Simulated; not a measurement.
# Simulated STM of Pt(110)-(2x1)-Sb surface alloy, part 2 of 3

What would an STM show on Pt(110)-(2x1)-Sb surface alloy at several biases?

Plane-wave DFT, PBEsol, built-in PAW (the session's first sound run).

So far, work function, upper face (eV): step 2 (relaxing the slab) 4.53.

### 3. Band densities for the images

This step: plane-wave DFT, PBEsol, built-in PAW; Tersoff-Hamann images.

In the Tersoff-Hamann model the current follows the density of the states between the Fermi level and the bias, at the tip's place. That density is a faint tail, so the mesh is dense, empty bands are added and converged tightly, and narrow windows give the spectrum.

Contents of input.yaml:

```yaml
crystal:
  lattice:
    - [3.92, 0.0, 0.0]
    - [0.0, 5.5437171645, 0.0]
    - [0.0, 0.0, 22.8917171645]
  atoms:
    - { symbol: Pt, position: [0.0, 0.0, 0.3713133418] }
    - { symbol: Pt, position: [0.0, 0.5, 0.3713133418] }
    - { symbol: Pt, position: [0.5, 0.25, 0.4318561696] }
    - { symbol: Pt, position: [0.5, 0.75, 0.4318561696] }
    - { symbol: Pt, position: [0.0, 0.0, 0.4897376987] }
    - { symbol: Pt, position: [0.0, 0.5, 0.4933999562] }
    - { symbol: Pt, position: [0.5, 0.2513921172, 0.5571878272] }
    - { symbol: Pt, position: [0.5, 0.7486078828, 0.5571878272] }
    - { symbol: Pt, position: [0.0, 0.0, 0.607456144] }
    - { symbol: Sb, position: [0.0, 0.5, 0.6158799731] }
kpoints:
  mp_grid: { grid: [16, 12, 1] }
hamiltonian:
  xc: pbesol
scf:
  occupations: { method: fermi_dirac, width: 0.05 }
  convergence: { dr2_threshold: 1.0e-09 }
  n_extra_bands: 22
efield:
  axis: 3
  dipole_correction: true
  ramp_position: 0.97
  ramp_width: 0.06
output:
  band_densities:
    - { e_range: [-0.3, 0] }
    - { e_range: [-1.0, 0] }
    - { e_range: [-2.0, 0] }
    - { e_range: [0, 0.3] }
    - { e_range: [0, 1.0] }
    - { e_range: [0, 2.0] }
    - { e_range: [-2.0, -1.8] }
    - { e_range: [-1.8, -1.6] }
    - { e_range: [-1.6, -1.4] }
    - { e_range: [-1.4, -1.2] }
    - { e_range: [-1.2, -1.0] }
    - { e_range: [-1.0, -0.8] }
    - { e_range: [-0.8, -0.6] }
    - { e_range: [-0.6, -0.4] }
    - { e_range: [-0.4, -0.2] }
    - { e_range: [-0.2, 0.0] }
    - { e_range: [0.0, 0.2] }
    - { e_range: [0.2, 0.4] }
    - { e_range: [0.4, 0.6] }
    - { e_range: [0.6, 0.8] }
    - { e_range: [0.8, 1.0] }
    - { e_range: [1.0, 1.2] }
    - { e_range: [1.2, 1.4] }
    - { e_range: [1.4, 1.6] }
    - { e_range: [1.6, 1.8] }
    - { e_range: [1.8, 2.0] }
  band_residual_tolerance: 0.0001
  dos: { projected: true, e_range: [-5, 4] }
  write_potential: true
  write_density: true
  volumetric_format: npy
```

On the command line:

```sh
$ dft run input.yaml --threads 4 --pin off --max-ram 6144MiB --backend cpu --events-out ev --progress --plain --runs-dir out
```

Numbers of over 12 decimals in the logs are rounded to 6 here.

The log of the run:

```text
[...]
Crystal: 10 atoms, lattice volume = 497.468 Å³
Basis set: ecut = 420 eV, 9783 PW (Γ)
Bands: 111, of which v1, the nominal top of the filled ones, is band 89 counted from 1 (88 counted from 0)
Symmetry: 4 space group operations
[...]
k-points: 63 of 192
[...]
SCF iter   1: F=—  HF=-117858.866391 eV  |F-HF|=—  |Δ(HF+E_count)|=         —  Δρ=1.21e-2  dr2=7.61e0  ethr=1.77e-3  p=0.041 e·Å  D=1.47e-2 V/Å  ΔV_dip=-0.34 eV  dr2_dipole=2.42e0  V_vac-E_F(+/−)=4.68/5.02 eV  ⟨swp⟩=8.0  Hψ=31293  notcnv=0  defer=300
[...]
SCF iter  13: F=-117858.682651 eV  HF=-117858.682651 eV  |F-HF|=9.17e-10  |Δ(HF+E_count)|=   1.08e-8  Δρ=2.32e-7  dr2=4.41e-10  ethr=1.00e-12  p=0.104 e·Å  D=3.80e-2 V/Å  ΔV_dip=-0.87 eV  dr2_dipole=1.77e-11  V_vac-E_F(+/−)=4.51/5.38 eV  ⟨swp⟩=20.3  Hψ=35440  notcnv=0
SCF 1 converged in 13 iterations: F = -117858.682651 eV  dr2 = 4.41e-10
[...]
SCF converged after 13 iterations
Free energy (F): -117858.682651 eV
[...]
Internal energy: -117858.548952 eV  (E = F + TS)
E sigma→0 (E₀):  -117858.615802 eV
Entropy (-TS):   -0.133699 eV (-13.370 meV/atom)
Fermi energy:    3.582663 eV
Dipole field:    D = 0.037955 V/Å  (p = 0.104344 e·Å, saw-weighted, corrected)
Work function:   Φ+ = 4.5065 eV   Φ− = 5.3754 eV
[...]
--- Band table (eV; the first three rows and the last of 63) ---
  k-point 0: bands = [... 85 lower, 3.3521, 3.5490, 3.8991, 4.0129, 4.0371, 4.0995, 4.3232, 5.1912, ... 18 higher]
  k-point 1: bands = [... 85 lower, 3.3295, 3.5522, 3.8093, 3.9198, 3.9856, 4.1647, 4.2873, 5.0434, ... 18 higher]
  k-point 2: bands = [... 85 lower, 3.3583, 3.5531, 3.5891, 3.6496, 3.9700, 4.0655, 4.3371, 4.4229, ... 18 higher]
  k-point 62: bands = [... 85 lower, 2.9156, 3.2733, 3.3187, 3.4427, 3.5478, 4.0547, 4.6918, 4.9597, ... 18 higher]
--- Band densities, each state counted as filled ---
  window                                       electrons  max residual (eV)  cut levels
  e_range: [-0.3, 0]                            4.552083             4.0e-6           0
  e_range: [-1, 0]                             14.750000             4.0e-6           0
  e_range: [-2, 0]                             29.989583             4.0e-6           0
  e_range: [0, 0.3]                             3.781250             2.2e-5           0
  e_range: [0, 1]                               7.208333             5.0e-5           0
  e_range: [0, 2]                              10.927083             5.0e-5           0
  e_range: [-2, -1.8]                           2.812500             2.5e-6           0
  e_range: [-1.8, -1.6]                         2.427083             2.3e-6           0
  e_range: [-1.6, -1.4]                         3.729167             2.5e-6           0
  e_range: [-1.4, -1.2]                         2.854167             2.5e-6           0
  e_range: [-1.2, -1]                           3.416667             2.7e-6           0
  e_range: [-1, -0.8]                           2.145833             2.3e-6           0
  e_range: [-0.8, -0.6]                         4.083333             2.7e-6           0
  e_range: [-0.6, -0.4]                         2.656250             2.5e-6           0
  e_range: [-0.4, -0.2]                         2.833333             2.5e-6           0
  e_range: [-0.2, 0]                            3.031250             4.0e-6           0
  e_range: [0, 0.2]                             3.125000             2.1e-5           0
  e_range: [0.2, 0.4]                           1.270833             2.6e-5           0
  e_range: [0.4, 0.6]                           0.739583             3.0e-5           0
  e_range: [0.6, 0.8]                           1.302083             4.7e-5           0
  e_range: [0.8, 1]                             0.770833             5.0e-5           0
  e_range: [1, 1.2]                             0.802083             4.0e-5           0
  e_range: [1.2, 1.4]                           0.843750             3.3e-5           0
  e_range: [1.4, 1.6]                           0.854167             3.1e-5           0
  e_range: [1.6, 1.8]                           0.572917             2.4e-5           0
  e_range: [1.8, 2]                             0.645833             3.0e-5           0
```

It took 77 s on 4 threads of Intel Xeon 6975P-C (Granite Rapids), shared host; peak memory 3.8 GiB.

The column dr2 measures how far the density is from self-consistency, as an energy; F and HF (Harris–Foulkes) agree once it is small.

This step gave:

```yaml
energy_at_zero_smearing: -117858.6158 eV
work_function_upper_face: 4.507 eV
work_function_lower_face: 5.375 eV
dipole_along_the_normal: 0.1043 e·Å
decay_constant_at_minus_0p3_v: 1.186 Å⁻¹
decay_constant_at_minus_1_v: 1.220 Å⁻¹
decay_constant_at_minus_2_v: 1.262 Å⁻¹
decay_constant_at_plus_0p3_v: 1.148 Å⁻¹
decay_constant_at_plus_1_v: 1.124 Å⁻¹
decay_constant_at_plus_2_v: 1.009 Å⁻¹
step_between_the_vacuum_levels: -0.8688 eV
```

Tip height over the top atom over a1 and a2. Constant current at the density 9.196e-05 e/Å^3, sample bias +0.3 V.

Ten even steps from '0' (2.52 Å) to '9' (3.28 Å):
```
999999887776666667778899999
999988887766666666778888999
888888776665555556667788888
888777666555444455566677788
777766655444333344455666777
666665544333222233344556666
665555443322111122334455556
555554433221100112233445555
555554432210000001223445555
555554432210000001223445555
555554432210000001223445555
555554433221100112233445555
665555443322111122334455556
666665544333222233344556666
777766655444333344455666777
888777666555444455566677788
888888776665555556667788888
999988887766666666778888999
999999887776666667778899999
999999888777666677788899999
```
Columns: a1 from 0 to 0.963; rows upwards: a2 from 0 to 0.95.

Tip height over the top atom over a1 and a2. Constant current at the density 2.995e-06 e/Å^3, sample bias +0.3 V.

Ten even steps from '_' (4.19 Å) to '@' (4.69 Å):
```
@@@@@@@@@@@@@@%%%%%%%%%%%%%%%%%%%%%%%%%%%%@@@@@@@@@@@@
@@@@@@@@@@%%%%%%%%%%################%%%%%%%%%%@@@@@@@@
%%%%%%%%%%%%%%############****############%%%%%%%%%%%%
%%##############************************##############
**************++++++++++========++++++++++************
++++++++++++++========------------========++++++++++++
============--------::::::::::::::::--------==========
------------::::::....................::::::----------
------::::::::......________________......::::::::----
----::::::::......____________________......::::::::--
------::::::::......________________......::::::::----
------------::::::....................::::::----------
============--------::::::::::::::::--------==========
++++++++++++++========------------========++++++++++++
**************++++++++++========++++++++++************
%%##############************************##############
%%%%%%%%%%%%%%############****############%%%%%%%%%%%%
@@@@@@@@@@%%%%%%%%%%################%%%%%%%%%%@@@@@@@@
@@@@@@@@@@@@@@%%%%%%%%%%%%%%%%%%%%%%%%%%%%@@@@@@@@@@@@
@@@@@@@@@@@@@@@@%%%%%%%%%%%%%%%%%%%%%%%%@@@@@@@@@@@@@@
```
Columns: a1 from 0 to 0.963; rows upwards: a2 from 0 to 0.95.

Tip height over the top atom over a1 and a2. Constant current at the density 1.555e-06 e/Å^3, sample bias -0.3 V.

Ten even steps from '_' (4.28 Å) to '@' (4.67 Å):
```
@@@@@@@@@@%%%%####****++++++++++++****####%%%%@@@@@@@@
@@@@@@@@%%%%####****++++========++++****####%%%%@@@@@@
%%%%%%%%%%####****++++============++++****####%%%%%%%%
%%%%%%######****++======--------======++****######%%%%
########****++++====----::::::::----====++++****######
**********++++==----::::::....::::::----==++++********
****++++++====----::::............::::----====++++++**
++++++++====----::::....________....::::----====++++++
++++++++====----::....____________....::----====++++++
++++++======--::::....____________....::::--======++++
++++++++====----::....____________....::----====++++++
++++++++====----::::....________....::::----====++++++
****++++++====----::::............::::----====++++++**
**********++++==----::::::....::::::----==++++********
########****++++====----::::::::----====++++****######
%%%%%%######****++======--------======++****######%%%%
%%%%%%%%%%####****++++============++++****####%%%%%%%%
@@@@@@@@%%%%####****++++========++++****####%%%%@@@@@@
@@@@@@@@@@%%%%####****++++++++++++****####%%%%@@@@@@@@
@@@@@@@@@@%%%%####****++++++++++++****####%%%%@@@@@@@@
```
Columns: a1 from 0 to 0.963; rows upwards: a2 from 0 to 0.95.

Tip height over the top atom over a1 and a2. Constant current at the density 2.652e-04 e/Å^3, sample bias -2 V.

Ten even steps from '_' (2.69 Å) to '@' (3.23 Å):
```
##########****++++====----::::----====++++****########
########******++====----::::::::----====++******######
######******++====----::........::----====++******####
####******++++==----::....____....::----==++++******##
######****++++==--::....________....::--==++++****####
########****++==--::....________....::--==++****######
%%%%%%####****++==--::..________..::--==++****####%%%%
@@@@@@%%%%##**++==--::..________..::--==++**##%%%%@@@@
@@@@@@@@%%%%##**++==--::..____..::--==++**##%%%%@@@@@@
@@@@@@@@%%%%##**++==--::..____..::--==++**##%%%%@@@@@@
@@@@@@@@%%%%##**++==--::..____..::--==++**##%%%%@@@@@@
@@@@@@%%%%##**++==--::..________..::--==++**##%%%%@@@@
%%%%%%####****++==--::..________..::--==++****####%%%%
########****++==--::....________....::--==++****######
######****++++==--::....________....::--==++++****####
####******++++==----::....____....::----==++++******##
######******++====----::........::----====++******####
########******++====----::::::::----====++******######
##########****++++====----::::----====++++****########
%%%%######****++++====----::::----====++++****######%%
```
Columns: a1 from 0 to 0.963; rows upwards: a2 from 0 to 0.95.

Density over a1 and a2. Constant height 4.5 Å over the top atom, sample bias -0.3 V.

Values in units of 1e-6 e/Å³, 12 rows by 16 columns, each cell a mean:
```
2.3 2.3 2.2 2.0 1.8 1.7 1.6 1.5 1.5 1.5 1.6 1.7 1.9 2.1 2.2 2.3
2.1 2.1 2.0 1.9 1.7 1.6 1.5 1.4 1.4 1.4 1.5 1.6 1.8 1.9 2.0 2.1
1.9 1.9 1.8 1.7 1.5 1.4 1.3 1.3 1.2 1.3 1.4 1.5 1.6 1.7 1.8 1.9
1.7 1.7 1.6 1.5 1.4 1.3 1.2 1.1 1.1 1.1 1.2 1.3 1.4 1.5 1.6 1.7
1.6 1.5 1.5 1.4 1.3 1.2 1.1 1.0 1.0 1.0 1.1 1.2 1.3 1.4 1.5 1.6
1.5 1.5 1.4 1.3 1.2 1.1 1.0 1.0 1.0 1.0 1.1 1.1 1.3 1.4 1.4 1.5
1.5 1.5 1.4 1.3 1.2 1.1 1.0 1.0 1.0 1.0 1.1 1.2 1.3 1.4 1.5 1.5
1.6 1.6 1.5 1.4 1.3 1.2 1.1 1.1 1.1 1.1 1.2 1.3 1.4 1.5 1.6 1.6
1.8 1.8 1.7 1.6 1.5 1.3 1.2 1.2 1.2 1.2 1.3 1.4 1.5 1.6 1.7 1.8
2.1 2.0 1.9 1.8 1.7 1.5 1.4 1.3 1.3 1.4 1.5 1.6 1.7 1.9 2.0 2.0
2.3 2.2 2.1 2.0 1.8 1.7 1.5 1.5 1.4 1.5 1.6 1.7 1.9 2.0 2.2 2.2
2.4 2.3 2.2 2.1 1.9 1.7 1.6 1.5 1.5 1.5 1.6 1.8 1.9 2.1 2.3 2.3
```
Columns: a1 from 0 to 0.963; rows upwards: a2 from 0 to 0.95.

Table of local density of states 4 A over the top atom by energy, zero at the Fermi level; values in e/(Å³ eV):

```
energy (eV)  mean over the cell  over Sb (atom 10)  over Pt (atom 9)
      -1.90              8.0e-6             1.4e-5            9.0e-6
      -1.70              4.9e-6             5.3e-6            7.7e-6
      -1.50              1.5e-5             1.4e-5            2.4e-5
      -1.30              8.3e-6             1.3e-5            1.0e-5
      -1.10              6.5e-6             1.3e-5            6.2e-6
      -0.90              6.5e-6             1.3e-5            5.3e-6
      -0.70              1.2e-5             2.1e-5            8.6e-6
      -0.50              1.2e-5             2.3e-5            7.7e-6
      -0.30              1.8e-5             2.4e-5            2.3e-5
      -0.10              1.5e-5             1.4e-5            2.8e-5
       0.10              3.1e-5             2.6e-5            4.9e-5
       0.30              2.9e-5             1.7e-5            5.2e-5
       0.50              1.4e-5             1.1e-5            2.6e-5
       0.70              3.5e-5             7.0e-5            2.8e-5
       0.90              3.2e-5             4.9e-5            3.1e-5
       1.10              7.2e-5             1.2e-4            4.9e-5
       1.30              8.1e-5             1.5e-4            5.3e-5
       1.50              5.0e-5             7.3e-5            4.6e-5
       1.70              5.4e-5             5.8e-5            6.1e-5
       1.90              1.0e-4             1.4e-4            1.0e-4
```

States from 0 to 0.3 eV. Planar mean of the window's density against height over the top atom:

```
height over the top atom (Å)  planar mean of the window's density (e/Å³)
                        1.50                                     0.00226
                        1.75                                     0.00138
                        2.00                                      8.2e-4
                        2.25                                      4.8e-4
                        2.50                                      2.8e-4
                        2.75                                      1.6e-4
                        3.00                                      9.2e-5
                        3.25                                      5.3e-5
                        3.50                                      3.0e-5
                        3.75                                      1.7e-5
                        4.00                                      9.5e-6
                        4.25                                      5.3e-6
                        4.50                                      3.0e-6
                        4.75                                      1.7e-6
                        5.00                                      9.3e-7
                        5.25                                      5.2e-7
                        5.50                                      2.9e-7
                        5.75                                      1.6e-7
                        6.00                                      8.9e-8
                        6.25                                      5.0e-8
                        6.50                                      2.8e-8
                        6.75                                      1.5e-8
                        7.00                                      8.7e-9
```

Projected DOS per atom over height of the atomic layer and energy from the Fermi level. Layers: Pt2 Pt2 Pt2 Pt2 SbPt from below.

Ten even steps from '0' (0.13 states/eV) to '9' (2.60 states/eV), each cell a mean:
```
00000
00000
00001
00000
00001
00001
10002
10011
11111
76532
86421
95454
74453
85555
73444
63543
54443
87753
66563
46453
57575
14353
```
Columns: height of the atomic layer (Å) from 8.5 to 14.0 (not evenly spaced); rows upwards: energy from the Fermi level (eV) from -4.97 to 3.92.

Band density in the cb plane at fractional x = 0.000, with atoms of Pt and Sb within 0.2 Å of it.

Ten steps, logarithmic in the rise over the least value, from '0' (0.00 Å⁻³) to '9' (0.30 Å⁻³), each cell a mean:
```
01247999973378888624777765310000000000000000
00235688752256876412455553210000000000000000
00123345431124543101223322100000000000000000
00012222210011221000111111100000000000000000
00123455431013443100111121100000000000000000
00135788862135775310111122100000000000000000
00246899973157887521012122210000000000000000
00246899973157887521012222210000000000000000
00136899863146786410111122110000000000000000
00124667642124664200111222100000000000000000
00112333310012332000111111100000000000000000
00112233310012332100112221100000000000000000
00124567641135764211344443210000000000000000
01246889873368887513666664210000000000000000
01257999983489999625887875310000000000000000
```
Columns run along c (16.0 Å, from fractional 0.26 to 0.96 of the cell), rows up along b (5.5 Å). Atoms in or near the plane, at fractional coordinates: Pt at (0.37, 0.00), Pt at (0.37, 0.50), Pt at (0.49, 0.00), Pt at (0.49, 0.50), Pt at (0.61, 0.00), Sb at (0.62, 0.50).

Band density in the cb plane at fractional x = 0.000, with atoms of Pt and Sb within 0.2 Å of it.

Ten steps, logarithmic in the rise over the least value, from '0' (0.0 Å⁻³) to '9' (1.1 Å⁻³), each cell a mean:
```
00136888863268887413676653200000000000000000
00134677752146776312565542100000000000000000
00123444421024443101233321100000000000000000
00112222210011221000111111000000000000000000
00123455431023443110111121100000000000000000
00235777763136776421111222210000000000000000
01247998984157777532112123210000000000000000
01257999985157777632112223210000000000000000
01246888873146776432111223210000000000000000
00134566642024554211111222100000000000000000
00122333320012222100111111100000000000000000
00112333320012332100122221000000000000000000
00124566641135664211355432100000000000000000
00135788862257877413666653100000000000000000
00236889973268887524787764200000000000000000
```
Columns run along c (16.0 Å, from fractional 0.26 to 0.96 of the cell), rows up along b (5.5 Å). Atoms in or near the plane, at fractional coordinates: Pt at (0.37, 0.00), Pt at (0.37, 0.50), Pt at (0.49, 0.00), Pt at (0.49, 0.50), Pt at (0.61, 0.00), Sb at (0.62, 0.50).

Band density in the cb plane at fractional x = 0.000, with atoms of Pt and Sb within 0.2 Å of it.

Ten steps, logarithmic in the rise over the least value, from '0' (0.0 Å⁻³) to '9' (1.6 Å⁻³), each cell a mean:
```
00246899974368887435899875210000000000000000
00135788863257776424688764210000000000000000
00124555531134554212456542100000000000000000
00123443321012332101233322100000000000000000
00124565542124554211112222100000000000000000
00235788863146776432112233210000000000000000
01247999984258888632112233210000000000000000
01247999985258887642213233310000000000000000
01246899974257887532112233210000000000000000
00135677652135665321112232110000000000000000
00123444321013333111122222100000000000000000
00123444321123433101344432100000000000000000
00134677652246665313577653210000000000000000
00236898973368887425799864210000000000000000
00246899974368887436899875310000000000000000
```
Columns run along c (16.0 Å, from fractional 0.26 to 0.96 of the cell), rows up along b (5.5 Å). Atoms in or near the plane, at fractional coordinates: Pt at (0.37, 0.00), Pt at (0.37, 0.50), Pt at (0.49, 0.00), Pt at (0.49, 0.50), Pt at (0.61, 0.00), Sb at (0.62, 0.50).

By hand: a state at energy E under a flat barrier decays with κ = 0.512 √(barrier in eV) Å⁻¹. For the window at +0.3 V the mean barrier is 4.51 − (+0.15) = 4.36 eV, so κ = 1.07 Å⁻¹ for states at the zone centre; the fit gives 1.15 Å⁻¹. It is larger, as for states with momentum along the surface, which decay faster.

Over the biases and setpoints the corrugation runs from 0.20 to 0.77 Å.

[end of part 2 of 3]

[Logs are printed without paths, hosts, clocks, repeated set-up lines and the standing remarks that a program may print on its own settings, such as how far it seeks lower states.]

[Hosts, paths, dates, database ids (printed as entryN), source tags and the programs' standing remarks are cut or masked in the printed files.]
